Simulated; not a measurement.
# Dielectric response of CaF2 (111) films, part 4 of 5

Wanted: ε of fluorite CaF2 (111) by finite fields on slabs, and the band edges against the vacuum where run.

Plane-wave DFT, PBE, built-in PAW (the session's first sound run).

So far, gap on the k-mesh (eV): step 2 (relaxing the slab, 6 atoms, units 2) 6.62; step 11 (single point, 9 atoms, units 3, field -0.1 V/Å) 6.40; step 13 (relaxing in the field, 9 atoms, units 3, field 0.05 V/Å) 6.68; step 14 (relaxing in the field, 9 atoms, units 3, field -0.05 V/Å) 6.68; step 16 (relaxation, 15 atoms, units 5) 6.77.

## (17) Atoms held, 15 atoms, units 5, field 0.1 V/Å

File input.yaml:

```yaml
crystal:
  lattice:
    - [3.8608030283, -2.9e-09, 0.0]
    - [-1.9304015116, 3.3435535029, 0.0]
    - [0.0, 0.0, 32.185496114]
  atoms:
    - { symbol: F, position: [0.6666666667, 0.3333333333, 0.2750386603] }
    - { symbol: Ca, position: [0.3333333333, 0.6666666667, 0.3007793832] }
    - { symbol: F, position: [0.0, 0.0, 0.3260360706] }
    - { symbol: F, position: [0.3333333333, 0.6666666667, 0.3748614852] }
    - { symbol: Ca, position: [0.0, 0.0, 0.4001512348] }
    - { symbol: F, position: [0.6666666667, 0.3333333333, 0.4252997318] }
    - { symbol: F, position: [0.0, 0.0, 0.4748585094] }
    - { symbol: Ca, position: [0.6666666667, 0.3333333333, 0.4999999994] }
    - { symbol: F, position: [0.3333333333, 0.6666666667, 0.5251414906] }
    - { symbol: F, position: [0.6666666667, 0.3333333333, 0.5747002689] }
    - { symbol: Ca, position: [0.3333333333, 0.6666666667, 0.5998487648] }
    - { symbol: F, position: [0.0, 0.0, 0.6251385153] }
    - { symbol: F, position: [0.3333333333, 0.6666666667, 0.6739639299] }
    - { symbol: Ca, position: [0.0, 0.0, 0.6992206164] }
    - { symbol: F, position: [0.6666666667, 0.3333333333, 0.7249613393] }
kpoints:
  mp_grid: { grid: [12, 12, 1] }
hamiltonian:
  xc: pbe
scf:
  occupations: { method: fixed }
  convergence: { dr2_threshold: 1.0e-10 }
efield:
  axis: 3
  dipole_correction: true
  ramp_position: 0.9621
  ramp_width: 0.0759
  amplitude: 0.1
output:
  write_potential: true
  write_density: true
  volumetric_format: npy
```

Run with:

```
dft run input.yaml --threads 4 --pin off --max-ram 12288MiB --backend cpu --events-out ev --progress --plain --runs-dir out
```

Numbers of over 12 decimals in the logs are rounded to 6 here.

The program printed:

```text
[...]
Crystal: 15 atoms, lattice volume = 415.476 Å³
Basis set: ecut = 420 eV, 8195 PW (Γ)
Bands: 75, of which v1, the nominal top of the filled ones, is band 60 counted from 1 (59 counted from 0)
Symmetry: 6 space group operations
k-points: 19 of 144 (time reversal used)
[...]
k-point 0: bands = [... 56 lower, -2.8483, -2.4616, -2.4117, -2.4117, 3.9198, 4.6544, 4.9671, 5.2589, ... 11 higher]
  k-point 1: bands = [... 56 lower, -2.8429, -2.4491, -2.4212, -2.4136, 4.0292, 4.7826, 5.0903, 5.3604, ... 11 higher]
  k-point 2: bands = [... 56 lower, -2.8171, -2.4608, -2.4497, -2.3644, 4.3311, 5.1222, 5.4347, 5.6499, ... 11 higher]
  k-point 18: bands = [... 56 lower, -2.7433, -2.5052, -2.4341, -2.2384, 5.7380, 5.8378, 5.9906, 6.0198, ... 11 higher]
[key lines of the parts left out:]
SCF converged after 13 iterations
Free energy (F): -17198.486512 eV
Fermi energy:    -2.196357 eV
Dipole field:    D = 0.028384 V/Å  (p = 0.065172 e·Å, saw-weighted, corrected)
```

It took 28 s on 4 threads of Arm Neoverse V1, shared host; peak memory 1.3 GiB; 1.9 min of CPU time.

The dipole is 0.0652 e·Å, and the gap on the mesh 6.116 eV.

## (18) Single point, 15 atoms, units 5, field -0.1 V/Å

input.yaml: that of step 17 with these lines changed.

```diff
@@ -33,3 +33,3 @@
   ramp_width: 0.0759
-  amplitude: 0.1
+  amplitude: -0.1
 output:
```

The program printed:

```text
[...]
Crystal: 15 atoms, lattice volume = 415.476 Å³
Basis set: ecut = 420 eV, 8195 PW (Γ)
Bands: 75, of which v1, the nominal top of the filled ones, is band 60 counted from 1 (59 counted from 0)
Symmetry: 6 space group operations
k-points: 19 of 144 (time reversal used)
[...]
k-point 0: bands = [... 56 lower, -2.8481, -2.4614, -2.4115, -2.4115, 3.9200, 4.6546, 4.9673, 5.2586, ... 11 higher]
  k-point 1: bands = [... 56 lower, -2.8427, -2.4488, -2.4210, -2.4134, 4.0294, 4.7828, 5.0904, 5.3602, ... 11 higher]
  k-point 2: bands = [... 56 lower, -2.8169, -2.4605, -2.4495, -2.3642, 4.3313, 5.1224, 5.4348, 5.6497, ... 11 higher]
  k-point 18: bands = [... 56 lower, -2.7430, -2.5050, -2.4339, -2.2382, 5.7383, 5.8380, 5.9908, 6.0200, ... 11 higher]
[key lines of the parts left out:]
SCF converged after 13 iterations
Free energy (F): -17198.486512 eV
Fermi energy:    -2.196127 eV
Dipole field:    D = -0.028384 V/Å  (p = -0.065172 e·Å, saw-weighted, corrected)
```

Wall time 28 s (4 threads); peak memory 1.3 GiB; 1.9 min of CPU time.

The dipole is -0.0652 e·Å, and the gap on the mesh 6.116 eV.

## (19) Response with the atoms held, 15 atoms, units 5

This step: plane-wave DFT, PBE, built-in PAW; response to a field along the normal, atoms held.

Local field over the applied field, running mean. From the potentials at -0.1 and 0.1 V/Å; running mean over 3.152 Å, taken twice. Local field over applied field against z:

```
z (Å)  local field over applied field
    4                           0.927
    5                           0.992
    6                           0.955
    7                           0.860
    8                           0.714
    9                           0.567
   10                           0.475
   11                           0.440
   12                           0.438
   13                           0.440
   14                           0.441
   15                           0.442
   16                           0.442
   17                           0.442
   18                           0.442
   19                           0.440
   20                           0.438
   21                           0.439
   22                           0.465
   23                           0.545
   24                           0.684
   25                           0.835
   26                           0.942
   27                           0.989
   28                           0.978
```

The induced dipole is that of a conductor 9.14 Å thick.

## (20) Field on, atoms free, 15 atoms, units 5, field 0.05 V/Å

This step: plane-wave DFT, PBE, built-in PAW.

The same pair of relaxations in the field for this thickness.

input.yaml: that of step 18 with these lines changed.

```diff
@@ -31,5 +31,8 @@
   dipole_correction: true
-  ramp_position: 0.9621
-  ramp_width: 0.0759
-  amplitude: -0.1
+  ramp_position: 0.97
+  ramp_width: 0.06
+  amplitude: 0.05
+relax:
+  f_tol: 0.0006
+  max_steps: 70
 output:
```

The program printed:

```text
[...]
Crystal: 15 atoms, lattice volume = 415.476 Å³
Basis set: ecut = 420 eV, 8195 PW (Γ), exchange–correlation on 54×54×432 points (8 copies of the dense FFT grid, shifted against one another)
Bands: 75, of which v1, the nominal top of the filled ones, is band 60 counted from 1 (59 counted from 0)
Symmetry: 6 space group operations
k-points: 19 of 144 (time reversal used)
[...]
- { symbol: Ca, position: [0.666667, 0.333333, 0.500084] }
    - { symbol: F, position: [0.333333, 0.666667, 0.525113] }
    - { symbol: F, position: [0.666667, 0.333333, 0.574669] }
    - { symbol: Ca, position: [0.333333, 0.666667, 0.599933] }
    - { symbol: F, position: [0, 0, 0.625113] }
    - { symbol: F, position: [0.333333, 0.666667, 0.673940] }
    - { symbol: Ca, position: [1.1709110275759226e-19, 0, 0.699297] }
    - { symbol: F, position: [0.666667, 0.333333, 0.724864] }
[key lines of the parts left out:]
SCF converged after 7 iterations
Free energy (F): -17198.483677 eV
Fermi energy:    -2.448621 eV
Dipole field:    D = 0.023104 V/Å  (p = 0.053048 e·Å, saw-weighted, corrected)
```

It took 50 s on 4 threads; peak memory 1.1 GiB.

The relaxation took 3 steps and lowered the energy by 5.1e-4 eV; the largest force on the free atoms ends at 4.8e-4 eV/Å.

The dipole is 0.0530 e·Å, and the gap on the mesh 6.693 eV.

## (21) Field on, atoms free, 15 atoms, units 5, field -0.05 V/Å

The opposite sign, again from the field-free geometry; the difference of the two cancels what relaxes without a field.

input.yaml: that of step 20 with these lines changed.

```diff
@@ -33,3 +33,3 @@
   ramp_width: 0.06
-  amplitude: 0.05
+  amplitude: -0.05
 relax:
```

The program printed:

```text
[...]
Crystal: 15 atoms, lattice volume = 415.476 Å³
Basis set: ecut = 420 eV, 8195 PW (Γ), exchange–correlation on 54×54×432 points (8 copies of the dense FFT grid, shifted against one another)
Bands: 75, of which v1, the nominal top of the filled ones, is band 60 counted from 1 (59 counted from 0)
Symmetry: 6 space group operations
k-points: 19 of 144 (time reversal used)
[...]
- { symbol: Ca, position: [0.666667, 0.333333, 0.499916] }
    - { symbol: F, position: [0.333333, 0.666667, 0.525173] }
    - { symbol: F, position: [0.666667, 0.333333, 0.574729] }
    - { symbol: Ca, position: [0.333333, 0.666667, 0.599764] }
    - { symbol: F, position: [0, 0, 0.625165] }
    - { symbol: F, position: [0.333333, 0.666667, 0.673996] }
    - { symbol: Ca, position: [-1.3564016129046827e-19, 0, 0.699133] }
    - { symbol: F, position: [0.666667, 0.333333, 0.725053] }
[key lines of the parts left out:]
SCF converged after 7 iterations
Free energy (F): -17198.483677 eV
Fermi energy:    -2.448617 eV
Dipole field:    D = -0.023104 V/Å  (p = -0.053048 e·Å, saw-weighted, corrected)
```

Wall time 50 s (4 threads); peak memory 1.1 GiB.

The relaxation took 3 steps and lowered the energy by 5.1e-4 eV; the largest force on the free atoms ends at 4.8e-4 eV/Å.

The dipole is -0.0530 e·Å, and the gap on the mesh 6.693 eV.

## (22) Response with the atoms relaxed, 15 atoms, units 5

This step: plane-wave DFT, PBE, built-in PAW; response to a field along the normal, atoms relaxed.

Local field over the applied field, running mean. From the potentials at -0.05 and 0.05 V/Å; running mean over 3.152 Å, taken twice. Local field over applied field against z:

z (Å), local field over applied field and a bar:
```
        4      0.988 ##############################
        5      0.986 ##############################
        6      0.932 ############################
        7      0.783 #######################
        8      0.501 ##############
        9      0.283 ######
       10      0.096 
       11      0.099 
       12      0.086 
       13      0.108 #
       14      0.110 #
       15      0.110 #
       16      0.107 #
       17      0.110 #
       18      0.109 #
       19      0.110 #
       20      0.088 
       21      0.099 
       22      0.097 
       23      0.228 #####
       24      0.457 ############
       25      0.727 #####################
       26      0.929 ############################
       27      0.974 #############################
       28      0.998 ##############################
```

The induced dipole is that of a conductor 14.87 Å thick.

## (23) Electronic ε from the series

This step: plane-wave DFT, PBE, built-in PAW; permittivity from the thickness series, atoms held.

Each added layer adds t(1 − 1/ε) to the dipole term, so the slope against thickness gives ε without a choice of where the film ends.

Numbers from this step:

| Item | Value |
| --- | --- |
| slope | 0.5582 |
| intercept of the fit | 1.052 Å |
| ε of the interior | 2.263 |

Table of equivalent conductor thickness by distance between the outer atoms:

```
distance between the outer atoms (Å)  equivalent conductor thickness (Å)
                                4.84                                3.75
                                8.05                                5.55
                               14.48                                9.14
```

By hand, from the thinnest and the thickest film: slope = (9.136 − 3.754) / (14.481 − 4.838) = 0.558, so ε = 1/(1 − 0.558) = 2.26.

## (24) Static ε from the series

This step: plane-wave DFT, PBE, built-in PAW; permittivity from the thickness series, atoms relaxed.

The same fit for the relaxed films. The nearer its slope lies to 1, the more ε hangs on small errors.

Numbers from this step:

- slope: 0.8907
- intercept of the fit: 1.975 Å
- ε of the interior: 9.147

Table of equivalent conductor thickness by distance between the outer atoms:

```csv
distance between the outer atoms (Å),equivalent conductor thickness (Å)
4.84,6.29
8.06,9.15
14.48,14.9
```

By hand, from the thinnest and the thickest film: slope = (14.872 − 6.286) / (14.481 − 4.840) = 0.891, so ε = 1/(1 − 0.891) = 9.14. One nm of such a film has the capacitance of 3.9/9.14 = 0.43 nm of SiO₂ (its equivalent oxide thickness).

## (25) The bulk crystal

This step: plane-wave DFT, PBE, built-in PAW.

System of this step: fluorite CaF2. Symmetry: Fm-3m, No. 225, cubic system. The conventional cell has a = 5.460 Å, b = 5.460 Å, c = 5.460 Å, α = 90.00°, β = 90.00°, γ = 90.00°. Ca has 8 F at 2.36 Å nearest. F has 4 Ca at 2.36 Å nearest. Farther neighbours and most contacts between anions are not listed.

Band edges are better read in the bulk than in a thin slab, where confinement and surface states shift them. The bulk run gives them against its mean potential.

File input.yaml:

```yaml
crystal:
  lattice:
    - [0.0, 2.73, 2.73]
    - [2.73, 0.0, 2.73]
    - [2.73, 2.73, 0.0]
  atoms:
    - { symbol: Ca, position: [0.0, 0.0, 0.0] }
    - { symbol: F, position: [0.25, 0.25, 0.25] }
    - { symbol: F, position: [0.75, 0.75, 0.75] }
kpoints:
  mp_grid: { grid: [10, 10, 10] }
  band_path: { path: [VBM, CBM], npoints: 1 }
hamiltonian:
  xc: pbe
scf:
  occupations: { method: fixed }
  convergence: { dr2_threshold: 1.0e-09 }
output:
  eigenvalues: true
checkpoint:
  write: bulk.run
  compress: false
  write_wavefunctions: false
```

The program printed:

```text
[...]
Crystal: 3 atoms, lattice volume = 40.693 Å³
Basis set: ecut = 420 eV, 821 PW (Γ)
Bands: 16, of which v1, the nominal top of the filled ones, is band 12 counted from 1 (11 counted from 0)
Symmetry: 48 space group operations
[...]
k-points: 47 of 1000
[...]
SCF iter   1: F=—  HF=-3439.802923 eV  |F-HF|=—  |Δ(HF+E_count)|=         —  Δρ=9.83e-4  dr2=2.60e-4  ethr=1.77e-3  ⟨swp⟩=4.4  Hψ=3791  notcnv=0  defer=43
[...]
SCF iter   8: F=-3439.803183 eV  HF=-3439.803183 eV  |F-HF|=4.09e-10  |Δ(HF+E_count)|=  8.10e-10  Δρ=1.09e-6  dr2=4.54e-10  ethr=4.17e-12  ⟨swp⟩=4.0  Hψ=2832  notcnv=0
SCF 1 converged in 8 iterations: F = -3439.803183 eV  dr2 = 4.54e-10
[...]
SCF converged after 8 iterations
Free energy (F): -3439.803183 eV
[...]
Internal energy: -3439.803183 eV  (E = F + TS)
E sigma→0 (E₀):  -3439.803183 eV
Fermi energy:    3.336878 eV
[...]
--- Band table (eV; the first three rows and the last of 47) ---
  k-point 0: bands = [... 8 lower, 1.2299, 3.0821, 3.0821, 3.0821, 10.6445, 12.5126, 12.5126, 14.5717]
  k-point 1: bands = [... 8 lower, 1.3134, 2.9621, 3.0352, 3.0352, 10.9066, 12.5339, 12.5339, 14.4719]
  k-point 2: bands = [... 8 lower, 1.5277, 2.6801, 2.9101, 2.9101, 11.5634, 12.5890, 12.5890, 14.2662]
  k-point 46: bands = [... 8 lower, 2.1014, 2.4973, 3.0481, 3.2584, 11.7518, 13.1260, 13.1311, 13.4723]
```

Elapsed: 1 s, on 4 threads; peak memory 0.32 GiB; 3.2 s of CPU time.

This step gave:

* gap on the k-mesh: 7.308 eV
* gap along the path: 7.308 eV
* smallest direct gap along the path: 7.562 eV
* gap, the smaller of path and mesh: 7.308 eV

The gap is 7.31 eV.

## (26) Band edges against the vacuum, levels PBE

This step: plane-wave DFT, PBE, built-in PAW; band edges against the vacuum, bulk levels by PBE.

System of this step: CaF2 (111), 5 units. The cell holds 15 atoms: 10 F and 5 Ca. Its edges and angles: a = 3.861 Å, b = 3.861 Å, c = 32.185 Å, α = 90.0°, β = 90.0°, γ = 120.0°. It derives from CaF2 (fluorite CaF2). Vacuum lies along c.

The averaged potential in the middle of the thickest slab ties the bulk's levels to the vacuum level.

File align.yaml:

```yaml
surface:
  bulk: { run: bulk.run }
  slab: { run: rel5.run, axis: 3 }
  face: plus
  period: 3.15233
```

Run with:

```
dft align-bands align.yaml -- --threads 4 --pin off
```

The program printed:

```text
plus face
ionisation energy 8.108 eV
electron affinity 0.800 eV
  bulk: levels by pbe on the potential of pbe; from 14.52 to 17.67 Å its average varies by 0.2102 eV and climbs by +0.0000; the bulk's density to 1.94 % (its layers are strained against the bulk's: take a thicker slab or side, or run the bulk at their strain); the bulk's run parts from the cell's at basis.xc_grid, basis.xc_grid of the levels' run
  vacuum: slopes by 0.0000 eV/Å; line-up 8.2515 eV
  the slab's own level stands -0.039 eV from the bulk's
  of the slab's run: its band edges are its mesh's, and a band can turn off it. A run with kpoints.band_path: { path: [VBM, CBM], npoints: 1 } finds the zone's; the potential's macroscopic average varies by 0.2102 eV from 14.517 to 17.669 Å, more than 0.03 eV: the crystal is too thin there to have an interior, or the window reaches out of it, or the period is not the layers'
```

Wall time 2.6 s (4 threads).

Numbers from this step:

- ionisation energy: 8.108 eV
- electron affinity: 0.8004 eV
- slab level shift: -0.03939 eV

Check by hand: ionisation energy less affinity, 8.11 − (0.80) = 7.31 eV, is the bulk gap at this level.

The program warns that the averaged potential varies by 0.21 eV in the slab's middle, which these edges carry as an error.

## (27) The bulk with HSE06

This step: plane-wave DFT, HSE06, built-in PAW.

System of this step: fluorite CaF2. Symmetry: Fm-3m, No. 225, cubic system. Conventional cell: a = 5.460 Å, b = 5.460 Å, c = 5.460 Å, α = 90.00°, β = 90.00°, γ = 90.00°. Nearest to Ca lie 8 F at 2.36 Å. Nearest to F lie 4 Ca at 2.36 Å. Farther neighbours and most contacts between anions are not listed.

A hybrid functional removes part of the gap error, and is affordable in the small bulk cell.

input.yaml, the sections that differ from step 25:

```yaml
kpoints:
  mp_grid: { grid: [6, 6, 6] }
hamiltonian:
  xc: hse06
scf:
  occupations: { method: fixed }
  convergence: { dr2_threshold: 1.0e-08 }
checkpoint:
  write: bulk-hse.run
  compress: false
  write_wavefunctions: false
# crystal, output: as in step 25
```

Run with:

```
dft run input.yaml --threads 4 --pin off --max-ram 12288MiB --backend cpu --events-out ev --progress --plain --runs-dir out
```

The program printed:

```text
[...]
davidson cushion auto → on  (no smearing: the cushion is to keep the highest requested band from converging to the state above it; pin scf.eigensolver.cushion to override)
Crystal: 3 atoms, lattice volume = 40.693 Å³
Basis set: ecut = 420 eV, 821 PW (Γ)
Bands: 16, of which v1, the nominal top of the filled ones, is band 12 counted from 1 (11 counted from 0)
Symmetry: 48 space group operations
[...]
k-points: 16 of 216
[...]
SCF iter   1: F=—  HF=-3439.803315 eV  |F-HF|=—  |Δ(HF+E_count)|=         —  Δρ=5.91e-4  dr2=4.94e-5  ethr=1.77e-3  ⟨swp⟩=2.0  Hψ=1924  notcnv=0
[...]
SCF iter   2: F=-3439.803646 eV  HF=-3439.803561 eV  |F-HF|=8.47e-5  |Δ(HF+E_count)|=   2.46e-4  Δρ=2.65e-4  dr2=4.98e-6  ethr=2.06e-7  ⟨swp⟩=4.7  Hψ=922  notcnv=0
SCF 1 stopped early in 2 iterations: F = -3439.803646 eV  dr2 = 4.98e-6
[...]
Exchange kernel: α = 0.2500, screened, ω = 0.2079 Å⁻¹, Wigner–Seitz truncation, v(0) = 1046.4395 eV·Å³, q-mesh 6×6×6, nearest image of the exchange supercell L = 23.16 Å, pair-density grid 18×18×18, without the augmentation charges, whose exchange is taken in its separable form by FFT convolution over the k-point mesh (sized by the pseudopotential files, 24×24×24 at the most), smooth part of the exact exchange by density-matrix convolution
Frozen-core exchange: fock
SCF iter   1: F=—  HF=-3440.378932 eV  |F-HF|=—  |Δ(HF+E_count)|=         —  Δρ=9.66e-3  dr2=4.72e-2  ethr=2.08e-7  ⟨swp⟩=7.8  Hψ=1501  notcnv=0
[...]
SCF iter   7: F=-3440.370484 eV  HF=-3440.370484 eV  |F-HF|=5.08e-9  |Δ(HF+E_count)|=   3.43e-5  Δρ=1.12e-5  dr2=3.03e-7  ethr=9.57e-10  ⟨swp⟩=5.1  Hψ=1124  notcnv=0
SCF 2 stopped early in 7 iterations: F = -3440.370484 eV  dr2 = 3.03e-7
[...]
hybrid outer 1: dexx = +9.803e-3 eV, tail = 1.43e-5 eV
[...]
Frozen-core exchange: fock
SCF iter   1: F=—  HF=-3440.370645 eV  |F-HF|=—  |Δ(HF+E_count)|=         —  Δρ=7.53e-5  dr2=1.70e-6  ethr=2.98e-7  ⟨swp⟩=3.2  Hψ=696  notcnv=0
[...]
SCF iter   3: F=-3440.370644 eV  HF=-3440.370644 eV  |F-HF|=3.59e-9  |Δ(HF+E_count)|=   1.85e-7  Δρ=3.74e-6  dr2=4.92e-9  ethr=1.43e-10  ⟨swp⟩=4.5  Hψ=815  notcnv=0
SCF 3 converged in 3 iterations: F = -3440.370644 eV  dr2 = 4.92e-9
hybrid outer 2: dexx = +2.885e-7 eV, tail = 1.64e-8 eV, Δε = 9.97e-4 eV (about 3.54e-5 eV left of the loop's levels)
hybrid SCF converged: 2 outer / 10 inner (+2 warm-up), last move |dexx| = 2.88e-7 eV, tail = 1.64e-8 eV
[...]
Free energy (F): -3440.370644 eV
Frozen-core exchange: fock
[...]
Internal energy: -3440.370644 eV  (E = F + TS)
E sigma→0 (E₀):  -3440.370644 eV
Fermi energy:    1.725766 eV
[...]
--- Band table (eV; the first three rows and the last of 16) ---
  k-point 0: bands = [... 8 lower, -0.4672, 1.4586, 1.4586, 1.4586, 11.1022, 13.5369, 13.5369, 15.8086]
  k-point 1: bands = [... 8 lower, -0.2431, 1.1611, 1.3321, 1.3321, 11.7861, 13.5909, 13.5909, 15.5433]
  k-point 2: bands = [... 8 lower, 0.1899, 0.6529, 1.0415, 1.0415, 13.1191, 13.7031, 13.7031, 15.1924]
  k-point 15: bands = [... 8 lower, 0.3017, 0.9876, 1.4227, 1.6611, 12.4338, 14.1085, 14.3098, 14.7206]
```

The job ended after 5.1 s (4 threads; peak memory 1.1 GiB; 17 s of CPU time).

This step gave:

- gap on the k-mesh: 9.376 eV

The gap is 9.38 eV.

[end of part 4 of 5]

[Logs are printed without paths, hosts, clocks, repeated set-up lines and the standing remarks that a program may print on its own settings, such as how far it seeks lower states.]

[Hosts, paths, dates, database ids (printed as entryN), source tags and the programs' standing remarks are cut or masked in the printed files.]

[Maps of the electrostatic potential energy from the program leave out the sawtooth potential of an applied field or a dipole correction, so their vacuum need not be flat; planar profiles and work functions include it.]
